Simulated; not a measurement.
## Y2SOF2 (built on the sites of a database entry of YSF), mode at q = (-0.5, -0.5, 0) of 118.0i cm⁻¹, pattern of space group no. 35: energy from the parent against largest atomic shift, fitted and tested on a withheld row

System: Y2SOF2 (built on the sites of a database entry of YSF), mode at q = (-0.5, -0.5, 0) of 118.0i cm⁻¹, pattern of space group no. 35, 4 Y, 2 O, 2 S and 4 F in the cell. Cell as run: a = 4.901, b = 4.901, c = 7.101 Å, angles 90.0, 90.0, 90.0°, 12 atoms. From the study “What Y2SOF2 (built on the sites of a database entry of YSF) distorts into”.

Method: DFT PBEsol, scalar-relativistic, plane waves, PAW. Settings shared by all rows: cutoff 420 eV. Each path keeps the symmetry of its pattern, so a lower phase may lie along a pattern not tried. The starting cell was built on a prototype and not taken from a measurement, so the phase need not exist.

The table, with one value held back:

```
largest atomic shift (Å)  energy from the parent (meV/atom)
                       0                              0.000
                    0.04                             -0.253
                    0.08                                  ?
                    0.14                             -2.405
                    0.22                             -3.146
                    0.32                              4.726
```

What energy from the parent should the row at largest atomic shift = 0.08 Å hold? Fit a suitable law to the other rows.

**Law.** Measured from the parent, where it is zero, the energy is expanded in even powers of the amplitude, as for a mode whose two signs are alike. In symbols, E = c2 u² + c4 u⁴ + c6 u⁶, with energy from the parent in meV/atom.

**Fit.** Least squares on 4 rows gives c2 = -161.345, c4 = 1958.56 and c6 = 661.925.

```
largest atomic shift (Å)  computed      fit  computed − fit
                    0.04    -0.253  -0.2531          0.0001
                    0.14    -2.405  -2.4050          0.0000
                    0.22    -3.146  -3.1460          0.0000
                    0.32     4.726   4.7260          0.0000
```

The quadratic term is negative, so the parent is unstable along this mode; the fit's minimum lies at u = 0.201 Å, 3.28 meV/atom down.

**Prediction.** At largest atomic shift = 0.08 Å the law predicts -0.9522 meV/atom. The computed value is -0.953 meV/atom, 0.0008 below the prediction (0.1 % of it). The row lies between fitted rows, so this is an interpolation.

Wall times in the study that this comes from, which may hold more runs than are used here (PBEsol, Y2SOF2, cutoff 420 eV), all on 8 threads of Arm Neoverse V2, shared host:

| run | atoms | k-mesh | q-mesh | runs | wall time |
| --- | --- | --- | --- | --- | --- |
| SCF | 6 | 6×6×4 | – | 1 | 1.1 s |
| cell relaxation | 6 | 6×6×4 | – | 2 | 13 to 15 s each |
| cell relaxation | 6 | 8×8×4 | – | 5 | 9.7 s to 1.9 min each |
| DFPT phonons | 6 | 8×8×4 | – | 1 | 64 s |
| DFPT phonons | 6 | 8×8×4 | 2×2×1 | 1 | 74 s |
| SCF | 6 | 8×8×4 | – | 20 | 1.2 to 3 s each |
| DFPT phonons | 6 | 6×6×4 | – | 1 | 59 s |
| cell relaxation | 6 | 6×6×6 | – | 2 | 6.6 to 8 s each |
| DFPT phonons | 6 | 6×6×6 | – | 2 | 2.3 min each |
| SCF | 12 | 6×6×4 | – | 13 | 3.1 to 11 s each |
| cell relaxation | 12 | 6×6×4 | – | 1 | 76 s |

[Logs are printed without paths, hosts, clocks, repeated set-up lines and the standing remarks that a program may print on its own settings, such as how far it seeks lower states.]

[Hosts, paths, dates, database ids (printed as entryN), source tags and the programs' standing remarks are cut or masked in the printed files.]
